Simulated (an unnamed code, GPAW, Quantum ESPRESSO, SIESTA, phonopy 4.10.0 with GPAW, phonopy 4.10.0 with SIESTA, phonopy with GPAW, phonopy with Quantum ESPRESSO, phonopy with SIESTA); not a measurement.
# Na3SeI (Pm-3m): frozen phonons in the unit cell, part 2 of 2

Is this structure of Na3SeI (Pm-3m) stable at the zone centre, and do the programs agree?

Quantum ESPRESSO 7.5; DFT PBE, scalar-relativistic, plane waves, JTH PAW pseudopotentials (first level; the others are named where they enter).

So far, highest optical zone-centre mode (no LO-TO term) (cm⁻¹): step 5 (from forces to phonons, Quantum ESPRESSO PBE (own cell)) 266.

The structure was built from a prototype and need not be the compound's stable phase.

## Step 7: Force constants by phonopy, GPAW PBE

Level of this step: DFT PBE, scalar-relativistic, plane waves, GPAW PAW setups (phonopy 4.10.0 with GPAW).

Contents of phonons.py:

```python
import numpy as np
import phonopy

ph = phonopy.load('phonopy_disp.yaml', produce_fc=False, is_nac=False)
f = np.load('forces.npy')
ph.forces = f - f.mean(axis=1, keepdims=True)
ph.produce_force_constants()
ph.symmetrize_force_constants()
ph.run_qpoints([[0, 0, 0]])
print('THz', np.round(ph.qpoints.frequencies[0], 3))
ph.set_irreps([0, 0, 0], degeneracy_tolerance=0.05)
ph.show_irreps()
```

The run is started by

```bash
python phonons.py
```

Log:

```text
THz [-1.255 -1.255 -1.255 -0.733 -0.733 -0.733 -0.    -0.     0.     2.317
  2.317  2.317  7.806  7.806  7.806]

-------------------------------
  Irreducible representations
-------------------------------
q-point: [0. 0. 0.]
Point group: m-3m
Point group at q-point: m-3m

Original rotation matrices:

     1         2         3         4         5         6
 --------  --------  --------  --------  --------  --------
  1  0  0  -1  0  0   0 -1  0   0  1  0  -1  0  0   1  0  0
  0  1  0   0 -1  0   1  0  0  -1  0  0   0 -1  0   0  1  0
  0  0  1   0  0 -1   0  0  1   0  0 -1   0  0  1   0  0 -1

     7         8         9        10        11        12
 --------  --------  --------  --------  --------  --------
  0  1  0   0 -1  0   1  0  0  -1  0  0   0 -1  0   0  1  0
 -1  0  0   1  0  0   0 -1  0   0  1  0  -1  0  0   1  0  0
  0  0  1   0  0 -1   0  0 -1   0  0  1   0  0 -1   0  0  1

    13        14        15        16        17        18
 --------  --------  --------  --------  --------  --------
 -1  0  0   1  0  0   0  1  0   0 -1  0   0  0  1   0  0 -1
  0  1  0   0 -1  0   1  0  0  -1  0  0   1  0  0  -1  0  0
  0  0 -1   0  0  1   0  0 -1   0  0  1   0  1  0   0 -1  0

    19        20        21        22        23        24
 --------  --------  --------  --------  --------  --------
  0  0  1   0  0 -1   0  0  1   0  0 -1   0  0  1   0  0 -1
  0 -1  0   0  1  0  -1  0  0   1  0  0   0  1  0   0 -1  0
  1  0  0  -1  0  0   0 -1  0   0  1  0  -1  0  0   1  0  0

    25        26        27        28        29        30
 --------  --------  --------  --------  --------  --------
  0  0 -1   0  0  1   0  0 -1   0  0  1   0  0 -1   0  0  1
  1  0  0  -1  0  0   0 -1  0   0  1  0  -1  0  0   1  0  0
  0 -1  0   0  1  0  -1  0  0   1  0  0   0  1  0   0 -1  0

    31        32        33        34        35        36
 --------  --------  --------  --------  --------  --------
  0  0 -1   0  0  1   0  1  0   0 -1  0   1  0  0  -1  0  0
[...]
37        38        39        40        41        42
 --------  --------  --------  --------  --------  --------
[...]
43        44        45        46        47        48
 --------  --------  --------  --------  --------  --------
[...]
Transformation matrix:

 1.000  0.000  0.000
 0.000  1.000  0.000
 0.000  0.000  1.000

Rotation matrices after transformation matrix:

     E         i        C4        S4       C4^2       sgh
 --------  --------  --------  --------  --------  --------
[...]
C4        S4       C4^2       sgh       C2        sgd
 --------  --------  --------  --------  --------  --------
[...]
C4^2       sgh       C2        sgd       C3        S6
 --------  --------  --------  --------  --------  --------
[...]
C2        sgd       C3        S6        C4        S4
 --------  --------  --------  --------  --------  --------
[...]
C3        S6        C2        sgd       C3        S6
 --------  --------  --------  --------  --------  --------
[...]
C4        S4        C3        S6        C4        S4
 --------  --------  --------  --------  --------  --------
[...]
0  1  0   0 -1  0   0  0  1   0  0 -1   0  0  1   0  0 -1
  1  0  0  -1  0  0   1  0  0  -1  0  0   0 -1  0   0  1  0

    C3        S6        C2        sgd       C3        S6
 --------  --------  --------  --------  --------  --------
  0 -1  0   0  1  0  -1  0  0   1  0  0   0 -1  0   0  1  0
  0  0  1   0  0 -1   0  0  1   0  0 -1   0  0 -1   0  0  1
 -1  0  0   1  0  0   0  1  0   0 -1  0   1  0  0  -1  0  0

    C2        sgd       C3        S6        C4        S4
 --------  --------  --------  --------  --------  --------
 -1  0  0   1  0  0   0  1  0   0 -1  0   1  0  0  -1  0  0
  0  0 -1   0  0  1   0  0 -1   0  0  1   0  0 -1   0  0  1
  0 -1  0   0  1  0  -1  0  0   1  0  0   0  1  0   0 -1  0

Character table:

  1 (  -1.255): T1u
    ( 3,   0.0) ( 3, 180.0) ( 1,   0.0) ( 1, 180.0) ( 1, 180.0) ( 1,   0.0)
    ( 1,   0.0) ( 1, 180.0) ( 1, 180.0) ( 1,   0.0) ( 1, 180.0) ( 1,   0.0)
    ( 1, 180.0) ( 1,   0.0) ( 1, 180.0) ( 1,   0.0) ( 0,   0.0) ( 0,   0.0)
    ( 1, 180.0) ( 1,   0.0) ( 0,   0.0) ( 0,   0.0) ( 1,   0.0) ( 1, 180.0)
    ( 0,   0.0) ( 0,   0.0) ( 1, 180.0) ( 1,   0.0) ( 0,   0.0) ( 0,   0.0)
    ( 1,   0.0) ( 1, 180.0) ( 0,   0.0) ( 0,   0.0) ( 1,   0.0) ( 1, 180.0)
    ( 0,   0.0) ( 0,   0.0) ( 1, 180.0) ( 1,   0.0) ( 0,   0.0) ( 0,   0.0)
    ( 1, 180.0) ( 1,   0.0) ( 0,   0.0) ( 0,   0.0) ( 1,   0.0) ( 1, 180.0)

  4 (  -0.733): T2u
    ( 3,   0.0) ( 3, 180.0) ( 1, 180.0) ( 1,   0.0) ( 1, 180.0) ( 1,   0.0)
    ( 1, 180.0) ( 1,   0.0) ( 1, 180.0) ( 1,   0.0) ( 1,   0.0) ( 1, 180.0)
    ( 1, 180.0) ( 1,   0.0) ( 1,   0.0) ( 1, 180.0) ( 0,   0.0) ( 0,   0.0)
    ( 1,   0.0) ( 1, 180.0) ( 0,   0.0) ( 0,   0.0) ( 1, 180.0) ( 1,   0.0)
    ( 0,   0.0) ( 0,   0.0) ( 1,   0.0) ( 1, 180.0) ( 0,   0.0) ( 0,   0.0)
    ( 1, 180.0) ( 1,   0.0) ( 0,   0.0) ( 0,   0.0) ( 1, 180.0) ( 1,   0.0)
    ( 0,   0.0) ( 0,   0.0) ( 1,   0.0) ( 1, 180.0) ( 0,   0.0) ( 0,   0.0)
    ( 1,   0.0) ( 1, 180.0) ( 0,   0.0) ( 0,   0.0) ( 1, 180.0) ( 1,   0.0)

  7 (  -0.000): T1u
[...]
10 (   2.317): T1u
[...]
13 (   7.806): T1u
    ( 3,   0.0) ( 3, 180.0) ( 1,   0.0) ( 1, 180.0) ( 1, 180.0) ( 1,   0.0)
    ( 1,   0.0) ( 1, 180.0) ( 1, 180.0) ( 1,   0.0) ( 1, 180.0) ( 1,   0.0)
    ( 1, 180.0) ( 1,   0.0) ( 1, 180.0) ( 1,   0.0) ( 0,   0.0) ( 0,   0.0)
    ( 1, 180.0) ( 1,   0.0) ( 0,   0.0) ( 0,   0.0) ( 1,   0.0) ( 1, 180.0)
    ( 0,   0.0) ( 0,   0.0) ( 1, 180.0) ( 1,   0.0) ( 0,   0.0) ( 0,   0.0)
    ( 1,   0.0) ( 1, 180.0) ( 0,   0.0) ( 0,   0.0) ( 1,   0.0) ( 1, 180.0)
    ( 0,   0.0) ( 0,   0.0) ( 1, 180.0) ( 1,   0.0) ( 0,   0.0) ( 0,   0.0)
    ( 1, 180.0) ( 1,   0.0) ( 0,   0.0) ( 0,   0.0) ( 1,   0.0) ( 1, 180.0)
```

Numbers from this step:

- highest optical zone-centre mode (no LO-TO term): 260.4 cm⁻¹
- lowest optical zone-centre mode: -41.87 cm⁻¹

No LO-TO term; unit eigenvectors of the mass-weighted matrix. Modes at Γ, with each element's share of the kinetic energy (negative means imaginary):

```tsv
mode	frequency (cm⁻¹)	symmetry	I %	Se %	Na %
1	-41.9	T1u	38	2	60
2	-41.9	T1u	38	2	60
3	-41.9	T1u	38	2	60
4	-24.5	T2u	0	0	100
5	-24.5	T2u	0	0	100
6	-24.5	T2u	0	0	100
7	0.0	T1u	46	29	25
8	0.0	T1u	46	29	25
9	0.0	T1u	46	29	25
10	77.3	T1u	16	50	34
11	77.3	T1u	16	50	34
12	77.3	T1u	16	50	34
13	260.4	T1u	0	19	81
14	260.4	T1u	0	19	81
15	260.4	T1u	0	19	81
```

Displacements in mode 1 (-41.9 cm⁻¹), the largest set to 1:
```
I1   0.00  0.06  0.48
Se2  0.00 -0.02 -0.14
Na3  0.00 -0.12 -0.21
Na4  0.00 -0.02 -1.00
Na5  0.00 -0.12 -1.00
```

Displacements in mode 13 (260.4 cm⁻¹), the largest set to 1:
```
I1   0.00  0.00  0.00
Se2 -0.26  0.00  0.00
Na3 -0.04  0.00  0.00
Na4 -0.04  0.00  0.00
Na5  1.00  0.00  0.00
```

The highest optical mode goes from 266 cm⁻¹ in the first level to 260 cm⁻¹ in the same cell.

## Step 8: Side by side: Quantum ESPRESSO PBE JTH PAW 50 (own cell) and GPAW PBE 650

Modes are matched by rank at each shared wavevector, so modes of unlike symmetry can be paired where their order differs.

Worked out from the results:

```
root-mean-square difference : 57.14 cm⁻¹
largest difference          : 112.9 cm⁻¹
```

Mode numbers are those of the first run; the acoustic modes at Γ are left out. Frequencies side by side, by row:

```tsv
q (reciprocal lattice)	mode	Quantum ESPRESSO PBE JTH PAW 50 (own cell) (cm⁻¹)	GPAW PBE 650 (cm⁻¹)
0 0 0	1	-30.47	-41.87
0 0 0	2	-30.47	-41.87
0 0 0	3	-30.47	-41.87
0 0 0	7	88.44	-24.47
0 0 0	8	88.44	-24.47
0 0 0	9	88.44	-24.47
0 0 0	10	89.77	77.29
0 0 0	11	89.77	77.29
0 0 0	12	89.77	77.29
0 0 0	13	265.6	260.4
0 0 0	14	265.6	260.4
0 0 0	15	265.6	260.4
```

The largest difference on the solved modes is 112.9 cm⁻¹, 43 % of the first level's highest frequency, between 88 and 24i cm⁻¹ as paired by rank.

## Step 9: Forces on displaced atoms, SIESTA PBE TZP

Strictly confined atomic orbitals (TZP) keep the basis small; forces then carry an error of the basis and a ripple from the real-space grid.

This step: DFT PBE, numerical atomic orbitals (TZP), PseudoDojo norm-conserving pseudopotentials converted to PSML (SIESTA 5.4.2).

Contents of forces.py:

```python
import os
import numpy as np
from ase.io import read, write
from ase.units import Rydberg
from ase.calculators.siesta import Siesta
from ase.calculators.siesta.parameters import Species
from glob import glob

def calculator(label):
    return Siesta(label='siesta', directory=label, command='mpirun -n 4 siesta < PREFIX.fdf > PREFIX.out', xc='PBE', basis_set='TZP',
                  energy_shift=0.005 * Rydberg, mesh_cutoff=800 * Rydberg, spin='non-polarized', pseudo_path=os.path.abspath('pseudo'), symlink_pseudos=True,
                  species=[Species(symbol=e, basis_set='TZP', pseudopotential=e + '.psml') for e in ['I', 'Se', 'Na']],
                  fdf_arguments={'kgrid.MonkhorstPack': ['4 0 0 0.0', '0 4 0 0.0', '0 0 4 0.0'], 'SCF.DM.Tolerance': 1e-6, 'MaxSCFIterations': 200, 'SCF.MustConverge': True,
                                 'ElectronicTemperature': '0.01 eV', 'SCF.Mixer.Weight': 0.2, 'SCF.Mixer.History': 8, 'Diag.ParallelOverK': True,
                                 'Grid.CellSampling': ['0.5 0.5 0.0', '0.5 0.0 0.5', '0.0 0.5 0.5']})

forces = []
for name in sorted(glob('POSCAR-*')):
    atoms = read(name, format='vasp')
    atoms.calc = calculator(name.replace('POSCAR', 'disp'))
    forces.append(atoms.get_forces())
    print(name, 'energy', round(atoms.get_potential_energy(), 6), 'eV  largest force', round(float(abs(forces[-1]).max()), 5), 'eV/A', flush=True)
np.save('forces.npy', np.array(forces))
```

Contents of POSCAR:

```
I  Se Na
 1.0000000000000000
     5.5300017000000032    0.0000000000000000    0.0000000000000000
     0.0000000000000000    5.5300017000000032    0.0000000000000000
     0.0000000000000000    0.0000000000000000    5.5300017000000032
 I   Se  Na 
   1   1   3
Direct
  0.0000000000000000  0.0000000000000000  0.0000000000000000
  0.5000000000000000  0.5000000000000000  0.5000000000000000
  0.5000000000000000  0.5000000000000000  0.0000000000000000
  0.5000000000000000  0.0000000000000000  0.5000000000000000
  0.0000000000000000  0.5000000000000000  0.5000000000000000
```

Contents of displace.py:

```python
import phonopy
from phonopy.interface.calculator import read_crystal_structure, write_supercells_with_displacements

cell, info = read_crystal_structure('POSCAR', interface_mode='vasp')
ph = phonopy.Phonopy(cell, supercell_matrix=[1, 1, 1], primitive_matrix='P')
ph.generate_displacements(distance=0.02)
write_supercells_with_displacements('vasp', ph.supercell, ph.supercells_with_displacements)
ph.save('phonopy_disp.yaml')
print(len(ph.supercells_with_displacements), 'displaced supercells of', len(ph.supercell), 'atoms')
```

The run is started by

```bash
python displace.py
python forces.py
```

Log:

```text
POSCAR-001 energy -7386.368707 eV  largest force 0.01074 eV/A
POSCAR-002 energy -7386.36777 eV  largest force 0.09945 eV/A
POSCAR-003 energy -7386.368235 eV  largest force 0.07306 eV/A
```

Worked out from the results:

```yaml
net_force_left_over_by_displaced_cell: 5.00e-5, 2.00e-5, 4.00e-5 eV/Å
```

The largest force components lie between 0.011 and 0.099 eV/Å.

## Step 10: From forces to phonons, SIESTA PBE TZP

phonons.py is that of step 7.

The run is started by

```bash
python phonons.py
```

Log:

```text
THz [-0.961 -0.961 -0.961 -0.701 -0.701 -0.701 -0.    -0.     0.     2.333
  2.333  2.333  8.208  8.208  8.208]

-------------------------------
  Irreducible representations
-------------------------------
q-point: [0. 0. 0.]
Point group: m-3m
Point group at q-point: m-3m

Original rotation matrices:

     1         2         3         4         5         6
 --------  --------  --------  --------  --------  --------
  1  0  0  -1  0  0   0 -1  0   0  1  0  -1  0  0   1  0  0
  0  1  0   0 -1  0   1  0  0  -1  0  0   0 -1  0   0  1  0
  0  0  1   0  0 -1   0  0  1   0  0 -1   0  0  1   0  0 -1

     7         8         9        10        11        12
 --------  --------  --------  --------  --------  --------
[...]
13        14        15        16        17        18
 --------  --------  --------  --------  --------  --------
[...]
37        38        39        40        41        42
[...]
43        44        45        46        47        48
[...]
Transformation matrix:

 1.000  0.000  0.000
 0.000  1.000  0.000
[...]
C2        sgd       C3        S6        C4        S4
[...]
C3        S6        C2        sgd       C3        S6
[...]
C4        S4        C3        S6        C4        S4
[...]
C3        S6        C2        sgd       C3        S6
 --------  --------  --------  --------  --------  --------
[...]
C2        sgd       C3        S6        C4        S4
 --------  --------  --------  --------  --------  --------
[...]
0  0 -1   0  0  1   0  0 -1   0  0  1   0  0 -1   0  0  1
  0 -1  0   0  1  0  -1  0  0   1  0  0   0  1  0   0 -1  0

Character table:

  1 (  -0.961): T2u
    ( 3,   0.0) ( 3, 180.0) ( 1, 180.0) ( 1,   0.0) ( 1, 180.0) ( 1,   0.0)
    ( 1, 180.0) ( 1,   0.0) ( 1, 180.0) ( 1,   0.0) ( 1,   0.0) ( 1, 180.0)
    ( 1, 180.0) ( 1,   0.0) ( 1,   0.0) ( 1, 180.0) ( 0,   0.0) ( 0,   0.0)
[...]
4 (  -0.701): T1u
[...]
7 (   0.000): T1u
[...]
10 (   2.333): T1u
[...]
13 (   8.208): T1u
[...]
( 0,   0.0) ( 0,   0.0) ( 1, 180.0) ( 1,   0.0) ( 0,   0.0) ( 0,   0.0)
    ( 1, 180.0) ( 1,   0.0) ( 0,   0.0) ( 0,   0.0) ( 1,   0.0) ( 1, 180.0)
```

Worked out from the results:

```yaml
highest_optical_zone_centre_mode_no_lo_to_term: 273.8 cm⁻¹
lowest_optical_zone_centre_mode: -32.07 cm⁻¹
```

No LO-TO term; unit eigenvectors of the mass-weighted matrix. The modes at Γ (shares of kinetic energy by element, %) (negative means imaginary):

```tsv
mode	frequency (cm⁻¹)	symmetry	I %	Se %	Na %
1	-32.1	T2u	0	0	100
2	-32.1	T2u	0	0	100
3	-32.1	T2u	0	0	100
4	-23.4	T1u	40	3	57
5	-23.4	T1u	40	3	57
6	-23.4	T1u	40	3	57
7	0.0	T1u	46	29	25
8	0.0	T1u	46	29	25
9	0.0	T1u	46	29	25
10	77.8	T1u	14	50	37
11	77.8	T1u	14	50	37
12	77.8	T1u	14	50	37
13	273.8	T1u	0	19	81
14	273.8	T1u	0	19	81
15	273.8	T1u	0	19	81
```

The highest optical mode goes from 266 cm⁻¹ in the first level to 274 cm⁻¹ in the same cell.

## Step 11: Side by side: Quantum ESPRESSO PBE JTH PAW 50 (own cell) and SIESTA PBE TZP

Modes are paired by rank here, not by symmetry.

Numbers from this step:

| Quantity | Value |
| --- | --- |
| root-mean-square difference | 56.39 cm⁻¹ |
| largest difference | 111.8 cm⁻¹ |

Mode numbers are those of the first run; the acoustic modes at Γ are left out. Frequencies side by side, by row:

```tsv
q (reciprocal lattice)	mode	Quantum ESPRESSO PBE JTH PAW 50 (own cell) (cm⁻¹)	SIESTA PBE TZP (cm⁻¹)
0 0 0	1	-30.47	-32.07
0 0 0	2	-30.47	-32.07
0 0 0	3	-30.47	-32.07
0 0 0	7	88.44	-23.4
0 0 0	8	88.44	-23.4
0 0 0	9	88.44	-23.4
0 0 0	10	89.77	77.83
0 0 0	11	89.77	77.83
0 0 0	12	89.77	77.83
0 0 0	13	265.6	273.8
0 0 0	14	265.6	273.8
0 0 0	15	265.6	273.8
```

The largest difference on the solved modes is 111.8 cm⁻¹, 42 % of the first level's highest frequency, between 88 and 23i cm⁻¹ as paired by rank.

## Step 12: All levels side by side

Results are set side by side.

Optical modes at the zone centre, no LO-TO term. Levels:

```tsv
level	volume (Å³/atom)	highest (cm⁻¹)	median (cm⁻¹)	lowest optical (cm⁻¹)	imaginary modes
Quantum ESPRESSO PBE JTH PAW 50 (own cell)	33.82	265.6	89.1	-30.5	3
GPAW PBE 650	33.82	260.4	26.4	-41.9	6
SIESTA PBE TZP	33.82	273.8	27.2	-32.1	6
```

The highest mode spans 260.4 to 273.8 cm⁻¹ over the rows.

## Step 13: Results

```json
{
 "space group after relaxation": "Pm-3m",
 "highest and lowest optical mode, Quantum ESPRESSO PBE JTH PAW 50 (own cell)": "266 and -30 cm⁻¹",
 "highest and lowest optical mode, GPAW PBE 650": "260 and -42 cm⁻¹",
 "highest and lowest optical mode, SIESTA PBE TZP": "274 and -32 cm⁻¹",
 "highest optical zone-centre mode (no LO-TO term) (first level)": "265.6 cm⁻¹"
}
```

**Reading.** With Quantum ESPRESSO PBE the optical modes of Na3SeI at the zone centre run from 30i to 266 cm⁻¹, so the structure is a saddle point at this level. Without the LO-TO term the highest polar mode is the transverse one. In the first level's cell, SIESTA PBE TZP misses Quantum ESPRESSO PBE JTH PAW 50 by 21 %, and GPAW PBE 650, the farthest, misses it by 22 % of its highest frequency (root mean square). GPAW PBE 650 and SIESTA PBE TZP stand 3.1 % apart by the same measure, nearer to each other than either is to the first. Imaginary modes count as negative numbers here; near zero a small change of the force constants moves a frequency far, so these shares overstate differences in soft modes and another measure could rank the levels otherwise. Where modes are paired by rank, a crossing of modes can hide larger changes than these shares show. Every level has imaginary modes at the zone centre, so this structure is a saddle point. No LO-TO term was added to the displaced-cell results, so polar modes near Γ lack their splitting. These are harmonic frequencies at zero temperature: anharmonic shifts and linewidths and thermal expansion are left out. Spin-orbit coupling is left out, which can matter for the heavy elements here. The structure is a hypothetical one, built on a prototype.

[Host names and launcher messages were left out of these logs when they were recorded.]

[Logs are printed without paths, hosts, clocks, repeated set-up lines and the standing remarks that a program may print on its own settings, such as how far it seeks lower states.]

[Hosts, paths, dates, database ids (printed as entryN), source tags and the programs' standing remarks are cut or masked in the printed files.]
